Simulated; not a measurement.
## Simulated STM of Nb(331)

Aim: Tersoff-Hamann images and vacuum spectra of Nb(331).

Main program and level: unnamed code; plane-wave DFT, PBEsol, built-in PAW, in the first sound run; inputs show where later runs differ.

**1. Set-up**

The cell holds 24 atoms: 24 Nb. Cell: a = 4.667 Å, b = 10.436 Å, c = 25.706 Å, α = 90.0°, β = 90.0°, γ = 102.9°. Vacuum lies along c.

**2. Relaxation**

The structure is relaxed first, because levels and dipoles at a surface follow the positions of the outer atoms.

input.yaml

```yaml
crystal:
  lattice:
    - [4.66690476, 0.0, 0.0]
    - [-2.33345238, 10.1712831, 0.0]
    - [0.0, 0.0, 25.7063271004]
  atoms:
    - { symbol: Nb, position: [0.26315789, 0.52631579, 0.3306578947] }
    - { symbol: Nb, position: [0.68421053, 0.36842105, 0.3453832952] }
    - { symbol: Nb, position: [0.10526316, 0.21052632, 0.3601086956] }
    - { symbol: Nb, position: [0.52631579, 0.05263158, 0.3748340961] }
    - { symbol: Nb, position: [0.94736842, 0.89473684, 0.3895594966] }
    - { symbol: Nb, position: [0.36842105, 0.73684211, 0.404284897] }
    - { symbol: Nb, position: [0.78947368, 0.57894737, 0.4190102975] }
    - { symbol: Nb, position: [0.21052632, 0.42105263, 0.4337356979] }
    - { symbol: Nb, position: [0.63157895, 0.26315789, 0.4484610984] }
    - { symbol: Nb, position: [0.05263158, 0.10526316, 0.4631864989] }
    - { symbol: Nb, position: [0.47368421, 0.94736842, 0.4779118993] }
    - { symbol: Nb, position: [0.89473684, 0.78947368, 0.4926372998] }
    - { symbol: Nb, position: [0.31578947, 0.63157895, 0.5073627002] }
    - { symbol: Nb, position: [0.73684211, 0.47368421, 0.5220881007] }
    - { symbol: Nb, position: [0.15789474, 0.31578947, 0.5368135011] }
    - { symbol: Nb, position: [0.57894737, 0.15789474, 0.5515389016] }
    - { symbol: Nb, position: [0.0, 0.0, 0.5662643021] }
    - { symbol: Nb, position: [0.42105263, 0.84210526, 0.5809897025] }
    - { symbol: Nb, position: [0.84210526, 0.68421053, 0.595715103] }
    - { symbol: Nb, position: [0.26315789, 0.52631579, 0.6104405034] }
    - { symbol: Nb, position: [0.68421053, 0.36842105, 0.6251659039] }
    - { symbol: Nb, position: [0.10526316, 0.21052632, 0.6398913044] }
    - { symbol: Nb, position: [0.52631579, 0.05263158, 0.6546167048] }
    - { symbol: Nb, position: [0.94736842, 0.89473684, 0.6693421053] }
kpoints:
  mp_grid: { grid: [6, 3, 1] }
hamiltonian:
  xc: pbesol
scf:
  occupations: { method: fermi_dirac, width: 0.1 }
  convergence: { dr2_threshold: 1.0e-08 }
efield:
  axis: 3
  dipole_correction: true
  ramp_position: 0.97
  ramp_width: 0.06
relax:
  f_tol: 0.015
  max_steps: 90
  constraints: [{ sites: [0, 1, 2, 3, 4, 5, 6, 7] }]
output:
  write_potential: true
  write_density: true
  volumetric_format: npy
```

Started as:

```bash
$ dft run input.yaml --threads 8 --pin off --max-ram 12288MiB --backend cpu --events-out ev --progress --plain --runs-dir out
```

Numbers of over 12 decimals in the logs are rounded to 6 here.

The log of the run:

```text
Warning: crystal.symmetry: narrowed to the stabiliser of the k-point mesh — unitary ops 2 → 1; excluded 1 operation that carries a point of the 6×3×1 mesh (shift [0, 0, 0]) off the mesh (the run samples exactly the mesh kpoints.mp_grid names, as under crystal.symmetry.detect: false, and its converged state has the mesh's symmetry, not the crystal's; ε∞, the Born charges and the force constants of a linear response (`dielectric:` by the response, `phonons.method: dfpt`) are averaged over those of the crystal's operations that the state keeps within a tolerance, where `mesh_tensors`, `unaveraged_element` or `gamma_mean_max_change_ev_ang2` stands beside them; [rest of the remark cut]
Engine: dft, aarch64-unknown-linux-gnu
Pseudopotentials: kind: paw
Pseudopotential: Nb, paw, valence charge 13, recommended cutoff 420 eV (normal), Nb.paw
Functional definition: PBEsol
  exchange = pbesol_x
  correlation = pbesol_c
Crystal: 24 atoms, lattice volume = 1220.238 Å³
Basis set: ecut = 420 eV, 23811 PW (Γ), exchange–correlation on 64×144×360 points (8 copies of the dense FFT grid, shifted against one another)
Bands: 188, of which v1, the nominal top of the filled ones, is band 156 counted from 1 (155 counted from 0)
Symmetry: 1 space group operations
k-points: 10 of 18 (time reversal used)
Non-local potential: Nb, projectors of the file, l = 0: 3, l = 1: 2, l = 2: 2, l = 3: 1
PAW form: soft (Blöchl's): semilocal exchange-correlation on the pseudo side does not see the compensation charge
PAW frozen core: Nb, regenerated for the run's functional, and the local potential with it (the file was generated under x = pbe(κ = 0.804, μ = 0.219515), c = pbe(β = 0.066725))
PAW one-centre angular grid: Nb, 590 points (default); XC on 64 Gauss nodes
Initial density: superposition of atomic densities (neutral atoms: chi_scale 0, normalization atom), corrected by the library's trained network
Initial wavefunctions: pseudopotential atomic-orbital guess
Functional: x = pbesol(κ = 0.804, μ = 0.123457), c = pbesol(β = 0.046)
SCF iter   1: F=—  HF=-107875.443851 eV  |F-HF|=—  |Δ(HF+E_count)|=         —  Δρ=8.94e-3  dr2=1.42e1  ethr=1.77e-3  p=-0.000 e·Å  D=-9.58e-12 V/Å  ΔV_dip=0.00 eV  dr2_dipole=1.92e-11  V_vac-E_F(+/−)=4.44/4.44 eV  ⟨swp⟩=10.0  Hψ=9229  notcnv=0
efield: sawtooth ramp at fractional position 0.9700 (set: `efield.ramp_position`, or a place that a band, a saddle search or an elastic batch's reference lends), width 0.0600; the density the first Hamiltonian is built on has a dipole p = -0.000 e·Å; the dipole correction subtracts the counter field D = -9.58e-12 V/Å, which shifts the + side's vacuum level by +0.00 eV against the − side's; the planar-averaged density in the ramp window peaks in size at 1.1e-5 e/Å³
preconditioner: auto → LDOS  [metal: Δε(μ)=0.006 eV  Ē_g=3.071 eV  σ=0.100 eV  W_gap=0.01  n_scr=214 (ndim 8)  ℏωp=11.6 eV  f_vac=0.559  D(μ)=31.72/eV (n_scr^D=214)  β→1.0]
SCF iter   2: F=—  HF=-107875.022811 eV  |F-HF|=—  |Δ(HF+E_count)|=   4.21e-1  Δρ=3.05e-3  dr2=7.90e-1  ethr=1.77e-3  p=0.000 e·Å  D=6.93e-6 V/Å  ΔV_dip=-0.00 eV  dr2_dipole=2.03e-6  V_vac-E_F(+/−)=4.03/4.03 eV  ⟨swp⟩=3.5  Hψ=2432  notcnv=0
SCF iter   3: F=—  HF=-107875.004277 eV  |F-HF|=—  |Δ(HF+E_count)|=   1.85e-2  Δρ=7.04e-4  dr2=2.68e-2  ethr=2.53e-4  p=-0.000 e·Å  D=-1.93e-5 V/Å  ΔV_dip=0.00 eV  dr2_dipole=5.81e-7  V_vac-E_F(+/−)=4.09/4.09 eV  ⟨swp⟩=2.0  Hψ=1991  notcnv=0
SCF iter   4: F=—  HF=-107875.004252 eV  |F-HF|=—  |Δ(HF+E_count)|=   2.44e-5  Δρ=1.45e-4  dr2=2.93e-4  ethr=8.60e-6  p=0.000 e·Å  D=9.26e-7 V/Å  ΔV_dip=-0.00 eV  dr2_dipole=7.41e-9  V_vac-E_F(+/−)=4.06/4.06 eV  ⟨swp⟩=2.2  Hψ=2438  notcnv=0
SCF iter   5: F=—  HF=-107875.004403 eV  |F-HF|=—  |Δ(HF+E_count)|=   1.50e-4  Δρ=4.74e-5  dr2=7.35e-5  ethr=9.41e-8  p=-0.000 e·Å  D=-3.86e-6 V/Å  ΔV_dip=0.00 eV  dr2_dipole=1.17e-8  V_vac-E_F(+/−)=4.05/4.05 eV  ⟨swp⟩=4.1  Hψ=4515  notcnv=0
SCF iter   6: F=—  HF=-107875.004418 eV  |F-HF|=—  |Δ(HF+E_count)|=   1.50e-5  Δρ=2.40e-5  dr2=1.37e-5  ethr=2.36e-8  p=0.000 e·Å  D=1.12e-6 V/Å  ΔV_dip=-0.00 eV  dr2_dipole=5.56e-9  V_vac-E_F(+/−)=4.05/4.05 eV  ⟨swp⟩=2.2  Hψ=2982  notcnv=0
SCF iter   7: F=—  HF=-107875.005125 eV  |F-HF|=—  |Δ(HF+E_count)|=   7.07e-4  Δρ=5.11e-6  dr2=5.83e-7  ethr=4.39e-9  p=-0.000 e·Å  D=-4.36e-7 V/Å  ΔV_dip=0.00 eV  dr2_dipole=1.67e-10  V_vac-E_F(+/−)=4.05/4.05 eV  ⟨swp⟩=2.2  Hψ=3130  notcnv=0
SCF iter   8: F=—  HF=-107875.005126 eV  |F-HF|=—  |Δ(HF+E_count)|=   5.32e-7  Δρ=1.95e-6  dr2=9.89e-8  ethr=1.87e-10  p=0.000 e·Å  D=4.40e-8 V/Å  ΔV_dip=-0.00 eV  dr2_dipole=2.04e-11  V_vac-E_F(+/−)=4.05/4.05 eV  ⟨swp⟩=2.7  Hψ=3680  notcnv=0
SCF iter   9: F=—  HF=-107875.005126 eV  |F-HF|=—  |Δ(HF+E_count)|=   1.04e-7  Δρ=6.83e-7  dr2=1.50e-8  ethr=3.17e-11  p=-0.000 e·Å  D=-4.94e-8 V/Å  ΔV_dip=0.00 eV  dr2_dipole=7.70e-15  V_vac-E_F(+/−)=4.05/4.05 eV  ⟨swp⟩=2.8  Hψ=4275  notcnv=0
SCF iter  10: F=-107875.005126 eV  HF=-107875.005126 eV  |F-HF|=5.79e-9  |Δ(HF+E_count)|=   1.47e-8  Δρ=2.55e-7  dr2=1.61e-9  ethr=3.21e-12  p=-0.000 e·Å  D=-3.29e-9 V/Å  ΔV_dip=0.00 eV  dr2_dipole=1.60e-13  V_vac-E_F(+/−)=4.05/4.05 eV  ⟨swp⟩=9.6  Hψ=11843  notcnv=0
SCF 1 converged in 10 iterations: F = -107875.005126 eV  dr2 = 1.61e-9
  greatest PAW one-centre occupation: 0.998 electrons in one spin orbital (limit 2), on the Nb atom at site 10 (counted from 0), in its partial waves of l = 0
relax step   1: F+E_penalty+E_count = -107875.00512578 eV  Δ(F+E_penalty+E_count) = +0.000e0 eV  max|allowed force component| = 2.010e0 eV/Å  Δτ_max = 0.0000 Å  (10 SCF iters, accepted)
Initial density: handed on by an earlier stage of this run
Initial wavefunctions: those handed on with the density
iter 1 solved again at ethr=3.40e-4 eV; its pass at ethr=3.10e-3 eV (dr2=1.06e0 eV) is discarded
SCF iter   1: F=—  HF=-107875.621826 eV  |F-HF|=—  |Δ(HF+E_count)|=         —  Δρ=5.86e-3  dr2=1.22e0  ethr=3.40e-4  p=-0.000 e·Å  D=-1.94e-9 V/Å  ΔV_dip=0.00 eV  dr2_dipole=5.97e-2  V_vac-E_F(+/−)=4.07/4.07 eV  ⟨swp⟩=2.0  Hψ=5857  notcnv=0
efield: sawtooth ramp at fractional position 0.9700 (set: `efield.ramp_position`, or a place that a band, a saddle search or an elastic batch's reference lends), width 0.0600; the density the first Hamiltonian is built on has a dipole p = -0.000 e·Å; the dipole correction subtracts the counter field D = -1.94e-9 V/Å, which shifts the + side's vacuum level by +0.00 eV against the − side's; the planar-averaged density in the ramp window peaks in size at 8.6e-8 e/Å³
[...]
preconditioner: auto → LDOS  [metal: Δε(μ)=0.023 eV  Ē_g=3.133 eV  σ=0.100 eV  W_gap=0.06  n_scr=214 (ndim 8)  ℏωp=11.6 eV  f_vac=0.572  D(μ)=30.91/eV (n_scr^D=214)  β→1.0]
SCF iter   2: F=—  HF=-107875.855192 eV  |F-HF|=—  |Δ(HF+E_count)|=   1.22e-3  Δρ=2.64e-4  dr2=9.22e-4  ethr=2.13e-6  p=-0.042 e·Å  D=-6.28e-3 V/Å  ΔV_dip=0.16 eV  dr2_dipole=4.22e-6  V_vac-E_F(+/−)=4.20/4.04 eV  ⟨swp⟩=2.0  Hψ=3509  notcnv=0
SCF iter   3: F=—  HF=-107875.854998 eV  |F-HF|=—  |Δ(HF+E_count)|=   1.94e-4  Δρ=8.70e-5  dr2=1.09e-4  ethr=2.95e-7  p=-0.043 e·Å  D=-6.31e-3 V/Å  ΔV_dip=0.16 eV  dr2_dipole=2.70e-6  V_vac-E_F(+/−)=4.20/4.04 eV  ⟨swp⟩=3.0  Hψ=3599  notcnv=0
SCF iter   4: F=—  HF=-107875.854963 eV  |F-HF|=—  |Δ(HF+E_count)|=   3.48e-5  Δρ=1.57e-5  dr2=3.83e-6  ethr=3.51e-8  p=-0.043 e·Å  D=-6.31e-3 V/Å  ΔV_dip=0.16 eV  dr2_dipole=7.82e-8  V_vac-E_F(+/−)=4.20/4.04 eV  ⟨swp⟩=3.0  Hψ=3417  notcnv=0
SCF iter   5: F=—  HF=-107875.855672 eV  |F-HF|=—  |Δ(HF+E_count)|=   7.08e-4  Δρ=7.70e-6  dr2=1.65e-6  ethr=1.23e-9  p=-0.043 e·Å  D=-6.32e-3 V/Å  ΔV_dip=0.16 eV  dr2_dipole=1.20e-8  V_vac-E_F(+/−)=4.20/4.04 eV  ⟨swp⟩=2.9  Hψ=3701  notcnv=0
SCF iter   6: F=—  HF=-107875.855672 eV  |F-HF|=—  |Δ(HF+E_count)|=   2.63e-7  Δρ=1.53e-6  dr2=3.65e-8  ethr=5.27e-10  p=-0.043 e·Å  D=-6.32e-3 V/Å  ΔV_dip=0.16 eV  dr2_dipole=1.51e-11  V_vac-E_F(+/−)=4.20/4.04 eV  ⟨swp⟩=2.0  Hψ=3116  notcnv=0
SCF iter   7: F=-107875.855672 eV  HF=-107875.855672 eV  |F-HF|=1.39e-8  |Δ(HF+E_count)|=   6.04e-8  Δρ=5.61e-7  dr2=6.82e-9  ethr=3.21e-12  p=-0.043 e·Å  D=-6.32e-3 V/Å  ΔV_dip=0.16 eV  dr2_dipole=3.14e-11  V_vac-E_F(+/−)=4.20/4.04 eV  ⟨swp⟩=10.2  Hψ=13809  notcnv=0
SCF 7 converged in 7 iterations: F = -107875.855672 eV  dr2 = 6.82e-9
relax step   7: F+E_penalty+E_count = -107875.85567188 eV  Δ(F+E_penalty+E_count) = -5.642e-4 eV  max|allowed force component| = 9.955e-3 eV/Å  Δτ_max = 0.0155 Å  (7 SCF iters, accepted)
NSCF: frozen V_eff on 10 k-points
the band table was solved once a step of the walk had ended and its energy, with any forces and stress, was formed, with the checks that follow a solve (7819 applications of the Hamiltonian). They found nothing against the state; the energy, forces and stress were not computed again (output.eigenvalues in the input reference)
WARN: The output density's exchange-correlation potential varies sharply where the density is thin. Do not read a vacuum level from v_tot or v_xc, or from such a field of the output density. On a cell that repeats whose density bears no net charge and no dipole along the vacuum's axis use v_es (v_loc + v_h of the components); under efield.dipole_correction with no amplitude use v_es + v_field, which holds any externa [...]
SCF converged after 7 iterations
Free energy (F): -107875.855672 eV
Harris-Foulkes:  -107875.855672 eV  (|F-HF|=1.39e-8)
Internal energy: -107874.833258 eV  (E = F + TS)
E sigma→0 (E₀):  -107875.344465 eV
Entropy (-TS):   -1.022414 eV (-42.601 meV/atom)
Fermi energy:    3.717709 eV
Dipole field:    D = -0.006315 V/Å  (p = -0.042588 e·Å, saw-weighted, corrected)
Work function:   Φ+ = 4.2037 eV   Φ− = 4.0413 eV
Levels:          The Fermi level and band energies are counted from a zero that moves with the ramp; work functions are not
--- Per-component energies (eV) ---
  E_band       = -6023.794085
  E_kinetic    = 9465.729276
  E_local      = -361758.230231  (includes V_loc(G=0)·N_el)
  E_nonlocal   = 2937.666939
  E_hartree    = 175513.947355
  E_xc         = -4169.516880
  E_vxc        = -5076.314318  (∫ρ·V_xc dr)
  E_paw        = -72431.480001  (= ΣΔE_a)
  E_vpaw       = -2620.296203  (= ΣTr[D̂ρ^β])
  E_aug_tail   = 0.000145  (compensation charges beyond the density's cutoff)
  E_efield     = 0.000134  (sawtooth field / dipole correction)
  E_vefield    = -0.238388  (∫n·V_field dr)
  E_ewald      = 142562.520991
  E_core_change = 4.529014  (= ΣΔE_core)
  E_smearing   = -1.022414  (= −TS)
  E_closure    = -0.000000  (closes the sum)
  Σ components = -107875.855672   (vs F -107875.855672, Δ=0.00e0)
--- Forces (eV/Å), atoms counted from 1 ---
  atom   1  Nb    -0.00020449    -0.66127389     2.04939756
  atom   2  Nb    -0.00012387     0.07766224     0.38940869
  atom   3  Nb    -0.00145970     0.81598978     0.05431256
  atom   4  Nb    -0.00549456    -0.10124467     0.14174947
  atom   5  Nb    -0.00402617     0.02560346    -0.02370807
  atom   6  Nb     0.00432289    -0.33299469    -0.35999640
  atom   7  Nb     0.00392035    -0.11100700    -1.11255781
  atom   8  Nb     0.00331088     0.26940954    -1.12852830
  atom   9  Nb     0.00015917    -0.00110394     0.00364882
  atom  10  Nb    -0.00007253     0.00123221     0.00719052
  atom  11  Nb    -0.00027147     0.00471202     0.00351015
  atom  12  Nb    -0.00012315    -0.00230483     0.00253591
  atom  13  Nb     0.00017064    -0.00585637     0.00321156
  atom  14  Nb     0.00018255    -0.00264438    -0.00295870
  atom  15  Nb    -0.00012318     0.00942651    -0.00396888
  atom  16  Nb    -0.00006574     0.00406691     0.00081379
  atom  17  Nb     0.00025426    -0.00155593    -0.00014450
  atom  18  Nb    -0.00006044    -0.00395508     0.00323180
  atom  19  Nb     0.00003042    -0.00074220    -0.00886389
  atom  20  Nb     0.00028398    -0.00188004    -0.00842951
  atom  21  Nb    -0.00029670     0.00995491    -0.00530278
  atom  22  Nb    -0.00044268    -0.00048108    -0.00155796
  atom  23  Nb    -0.00019104     0.00342924     0.00271217
  atom  24  Nb     0.00031693     0.00556739    -0.00573026
  max |Σ_I F_I| component: 2.41e-5 eV/Å
--- Band table (eV; the first three rows and the last of 10) ---
  k-point 0: bands = [... 152 lower, 3.4327, 3.4543, 3.5691, 3.6414, 3.7062, 3.8461, 3.8556, 3.9009, ... 28 higher]
  k-point 1: bands = [... 152 lower, 3.3959, 3.4841, 3.6174, 3.6774, 3.7441, 3.7901, 3.8749, 3.8899, ... 28 higher]
  k-point 2: bands = [... 152 lower, 3.5629, 3.5826, 3.6884, 3.6986, 3.8194, 3.8575, 3.9568, 3.9936, ... 28 higher]
  k-point 9: bands = [... 152 lower, 3.4165, 3.4847, 3.5709, 3.6269, 3.7603, 3.7963, 3.8486, 3.9467, ... 28 higher]
--- Relaxed structure (7 steps of the walk, 7 accepted, 0 SCFs on fresh bases) ---
  F+E_penalty+E_count = -107875.85567188 eV   max|allowed force component| = 9.955e-3 eV/Å
  atoms:
    - { symbol: Nb, position: [0.263158, 0.526316, 0.3306578947] }
    - { symbol: Nb, position: [0.684210525, 0.368421, 0.3453832952] }
    - { symbol: Nb, position: [0.10526316, 0.21052632, 0.360109] }
    - { symbol: Nb, position: [0.52631579, 0.05263158, 0.3748340961] }
    - { symbol: Nb, position: [0.94736842, 0.894737, 0.389559] }
    - { symbol: Nb, position: [0.368421, 0.736842, 0.404284897] }
    - { symbol: Nb, position: [0.789474, 0.578947, 0.419010] }
    - { symbol: Nb, position: [0.210526, 0.421053, 0.4337356979] }
    - { symbol: Nb, position: [0.632196, 0.264407, 0.443937] }
    - { symbol: Nb, position: [0.052392, 0.104749, 0.457694] }
    - { symbol: Nb, position: [0.472810, 0.945460, 0.472235] }
    - { symbol: Nb, position: [0.895412, 0.790490, 0.488933] }
    - { symbol: Nb, position: [0.317098, 0.633996, 0.504531] }
    - { symbol: Nb, position: [0.738943, 0.477612, 0.519390] }
    - { symbol: Nb, position: [0.158931, 0.317662, 0.532747] }
    - { symbol: Nb, position: [0.579701, 0.159394, 0.544697] }
    - { symbol: Nb, position: [0.00108871, 0.00227287, 0.557671] }
    - { symbol: Nb, position: [0.422270, 0.844326, 0.578850] }
    - { symbol: Nb, position: [0.843256, 0.685878, 0.590526] }
    - { symbol: Nb, position: [0.265932, 0.531073, 0.603388] }
    - { symbol: Nb, position: [0.687046, 0.374166, 0.614363] }
    - { symbol: Nb, position: [0.105046, 0.209771, 0.628094] }
    - { symbol: Nb, position: [0.531435, 0.063066, 0.642027] }
    - { symbol: Nb, position: [0.954431, 0.909060, 0.650261] }
```

Wall time 5.6 min (8 threads of Arm Neoverse V2, shared host); peak memory 7.8 GiB.

The steps of the relaxation:

```tsv
step	energy less that of the first step (eV)	largest force component (eV/Å)
1	0.0000	2.0105
2	-0.5054	0.7544
3	-0.7538	0.2088
4	-0.8406	0.1573
5	-0.8485	0.0421
6	-0.8500	0.0145
7	-0.8505	0.0100
```

The atoms that moved most (Å):

```tsv
atom	dx	dy	dz	length
Nb24	0.000	0.146	-0.491	0.512
Nb23	0.000	0.106	-0.324	0.341
Nb22	0.001	-0.008	-0.303	0.303
Nb21	0.000	0.058	-0.278	0.284
Nb17	0.000	0.023	-0.221	0.222
Nb20	0.002	0.048	-0.181	0.188
Nb16	0.000	0.015	-0.176	0.177
Nb11	0.000	-0.019	-0.146	0.147
```

Numbers from this step:

- energy at zero smearing: -107875.3445 eV
- work function, upper face: 4.204 eV
- work function, lower face: 4.041 eV
- dipole along the normal: -0.04259 e·Å
- step between the vacuum levels: 0.1623 eV

The relaxation took 7 steps and lowered the energy by 0.85 eV; the largest force on the free atoms ends at 0.0100 eV/Å.

The work function of the upper face is 4.20 eV.

(Continued in part 2 of 3.)

[Logs are printed without paths, hosts, clocks, repeated set-up lines and the standing remarks that a program may print on its own settings, such as how far it seeks lower states.]

[Hosts, paths, dates, database ids (printed as entryN), source tags and the programs' standing remarks are cut or masked in the printed files.]
